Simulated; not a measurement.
**What other settings do to the phonons of BaLiGe (built on the sites of a database entry of BaLiSi)**

Aim: a phonon run on BaLiGe (built on the sites of a database entry of BaLiSi) at the usual settings, then tests of other inputs against it.

Main program and level: unnamed code; DFT PBE+D4, scalar-relativistic, plane waves, PAW.

Report form: the programs' logs are mostly left out.

The structure was built from a prototype and need not be the compound's stable phase.

## Step 1: Set-up

Symmetry: P-6m2, No. 187, hexagonal system. The conventional cell has a = 4.945 Å, b = 4.945 Å, c = 3.894 Å, α = 90.00°, β = 90.00°, γ = 120.00°. Nearest to Ba lie 6 Ge at 3.46 Å and 6 Li at 3.46 Å. Nearest to Li lie 3 Ge at 2.86 Å and 6 Ba at 3.46 Å. Nearest to Ge lie 3 Li at 2.86 Å and 6 Ba at 3.46 Å. Farther neighbours are not listed.

## Step 2: Zone-centre response

The cell comes from relaxations at this level that are not shown. The zone centre comes first: it holds the modes that light can see, as far as symmetry allows. No field response is asked, since the mesh shows no gap.

input.yaml

```yaml
crystal:
  lattice:
    - [4.9450818579, 2.8547e-06, 0.0]
    - [-2.4725434012, 4.2825650854, 0.0]
    - [0.0, 0.0, 3.8936167477]
  atoms:
    - { symbol: Ba, position: [0.6666666667, 0.3333333333, 0.0] }
    - { symbol: Li, position: [0.0, 0.0, 0.5] }
    - { symbol: Ge, position: [0.3333333333, 0.6666666667, 0.5] }
kpoints:
  mp_grid: { grid: [12, 12, 12] }
hamiltonian:
  xc: pbe
  dispersion: d4
scf:
  occupations: { method: methfessel_paxton, width: 0.2 }
output:
  eigenvalues: true
phonons:
  method: dfpt
```

Started as:

```console
$ dft run input.yaml --threads 4 --pin off --max-ram 14336MiB --backend cpu --events-out ev --progress --plain --runs-dir out
```

Run time: 2.1 min. Hardware: 4 threads of Intel Xeon Platinum 8488C (Sapphire Rapids), shared host; peak memory 2.5 GiB.

This step gave:

| Property | Result |
| --- | --- |
| volume per atom | 27.49 Å³ |
| gap on the k-mesh | 0 eV |
| sum-rule residual before enforcement | 1.68e-5 eV/Å² |
| point group | -6m2 |
| highest optical mode at the zone centre (no LO-TO term) | 297.2 cm⁻¹ |
| lowest optical zone-centre mode | 103.6 cm⁻¹ |

Patterns of degenerate modes are one choice out of their space. The modes at Γ (shares of kinetic energy by element, %):

| mode | frequency (cm⁻¹) | symmetry | Ba % | Li % | Ge % |
| --- | --- | --- | --- | --- | --- |
| 1 | 0.0 | acoustic | 63 | 3 | 33 |
| 2 | 0.0 | acoustic | 63 | 3 | 33 |
| 3 | 0.0 | acoustic | 63 | 3 | 33 |
| 4 | 103.6 | A2'' | 34 | 0 | 66 |
| 5 | 111.8 | E' | 36 | 1 | 63 |
| 6 | 111.8 | E' | 36 | 1 | 63 |
| 7 | 247.2 | A2'' | 3 | 97 | 1 |
| 8 | 297.2 | E' | 1 | 96 | 3 |
| 9 | 297.2 | E' | 1 | 96 | 3 |

Displacements in mode 4 (103.6 cm⁻¹), the largest set to 1:
```
Ba1  0.00  0.00 -0.52
Li2  0.00  0.00 -0.13
Ge3  0.00  0.00  1.00
```

Displacements in mode 5 (111.8 cm⁻¹), the largest set to 1:
```
Ba1  0.00 -0.55  0.00
Li2  0.00  0.35  0.00
Ge3  0.00  1.00  0.00
```

Before it was imposed, the acoustic sum rule was missed by 1.7e-5 eV/Å². Small misses are needed for a sound result but don't prove that mesh and cutoff are converged. The lowest optical mode is real, 104 cm⁻¹.

## Step 3: The dispersion

Stability and thermal properties need the whole zone. Linear response on a 2×2×2 q mesh gives force constants as far as a supercell of that size would.

input.yaml: that of step 2 with these lines changed.

```diff
@@ -20 +20,9 @@
   method: dfpt
+  qmesh: [2, 2, 2]
+  temperatures: { t_max: 1000, t_step: 50 }
+  qpath:
+    path:
+      - [[0.0, 0.0, 0.0], [0.5, 0.0, 0.0], [0.33333333, 0.33333333, 0.0], [0.0, 0.0, 0.0], [0.0, 0.0, 0.5], [0.5, 0.0, 0.5], [0.33333333, 0.33333333, 0.5], [0.0, 0.0, 0.5]]
+      - [[0.5, 0.0, 0.5], [0.5, 0.0, 0.0]]
+      - [[0.33333333, 0.33333333, 0.5], [0.33333333, 0.33333333, 0.0]]
+    npoints: 10
```

Elapsed: 6 min, on 4 threads; peak memory 2.2 GiB.

Numbers from this step:

```
sum-rule residual before enforcement                    : 1.72e-5 eV/Å²
lowest frequency on the path                            : -105.0 cm⁻¹
highest frequency on the path or at a solved wavevector : 304 cm⁻¹
lowest mode on the q mesh (acoustic modes at Γ apart)   : -105.0 cm⁻¹
```

Frequencies (cm⁻¹) solved at each irreducible wavevector; negative means imaginary. Frequencies by wavevector, by row:

| q in reciprocal lattice units | star | mode 1 | mode 2 | mode 3 | mode 4 | mode 5 | mode 6 | mode 7 | mode 8 | mode 9 |
| --- | --- | --- | --- | --- | --- | --- | --- | --- | --- | --- |
| 0 0 0 | 1 | 0 | 0 | 0 | 103.6 | 111.8 | 111.8 | 247.2 | 297.2 | 297.2 |
| 0 0 -0.5 | 1 | -97 | 71.4 | 71.4 | 91.2 | 91.2 | 97.9 | 253.2 | 301.6 | 301.6 |
| 0 -0.5 0 | 3 | 56.6 | 61 | 87.2 | 88.4 | 112.2 | 130 | 235.7 | 299.6 | 303.4 |
| 0 -0.5 -0.5 | 3 | -105 | 67.1 | 73.8 | 74.2 | 111.1 | 126 | 260.4 | 292.8 | 295.1 |

Symmetry leaves 4 wavevectors to solve. The lowest mode among them, the acoustic zeros apart, lies at q = (0, -0.5, -0.5) and is imaginary, 105.0i cm⁻¹, so the energy falls along it.

## Step 4: Test: finite displacements in the unit cell alone

The change under test: finite displacements in the unit cell alone. Against the base run the input also has a cap on SCF iterations.

input.yaml, the sections that differ from step 3:

```yaml
scf:
  occupations: { method: methfessel_paxton, width: 0.2 }
  max_iter: 90
phonons:
  method: fd
# crystal, kpoints, hamiltonian, output: as in step 3
```

The job ended after 0.03 s (4 threads; peak memory 0.042 GiB).

The input was rejected at the start.

The program's message: “Error: invalid value for `phonons.supercell`: required by the finite-displacement method on a deck with neither qmesh nor qpoints — the diagonal repeat sets the real-space truncation of the force cons …”

The fault put into the input: finite displacements without a supercell.

## Step 5: Test: symmetry off

The change under test: symmetry off. The result should not change, only the cost. Against the base run the input also has no q mesh.

input.yaml: that of step 4 with these lines changed.

```diff
@@ -9,2 +9,3 @@
     - { symbol: Ge, position: [0.3333333333, 0.6666666667, 0.5] }
+  symmetry: { detect: false }
 kpoints:
@@ -16,3 +17,2 @@
   occupations: { method: methfessel_paxton, width: 0.2 }
-  max_iter: 90
 output:
@@ -20,2 +20,2 @@
 phonons:
-  method: fd
+  method: dfpt
```

The job ended after 3.7 min (4 threads; peak memory 4.2 GiB).

Numbers from this step:

```yaml
sum_rule_residual_before_enforcement: 1.84e-5 eV/Å²
```

Patterns of degenerate modes are one choice out of their space. The modes at Γ (shares of kinetic energy by element, %):

(Unchanged from step 2.)

With symmetry off the modes at Γ move by less than 0.1 cm⁻¹.

## Step 6: What came out

```json
{"highest optical mode at the zone centre (no LO-TO term), base": "297 cm⁻¹", "lowest optical zone-centre mode, base": "104 cm⁻¹", "highest optical mode at the zone centre (no LO-TO term), symmetry off": "297 cm⁻¹", "lowest optical zone-centre mode, symmetry off": "104 cm⁻¹"}
```

In words: With finite displacements in the unit cell alone the run was refused at the start: finite displacements without a supercell. With symmetry off the modes at Γ move by less than 0.1 cm⁻¹. The base run itself has imaginary modes: it ran to its end, but the structure is not a minimum. The q mesh stands for a supercell only 7.8 Å across, so branches between the solved wavevectors are rough. With no gap, or one that is small against the smearing, the frequencies hang on the k mesh and the smearing, most of all near Kohn anomalies. The phonon runs are without spin polarisation, although the cell has an odd electron count. Spin-orbit coupling is left out, which can matter for the heavy elements here. In the phonons the program treats the change of the C6 weights of the dispersion term with coordination only in part. The starting cell was built on a prototype and not taken from a measurement, so the phase need not exist. These are harmonic frequencies at zero temperature: anharmonic shifts, linewidths and thermal expansion are left out.

[Logs are printed without paths, hosts, clocks, repeated set-up lines and the standing remarks that a program may print on its own settings, such as how far it seeks lower states.]

[Hosts, paths, dates, database ids (printed as entryN), source tags and the programs' standing remarks are cut or masked in the printed files.]
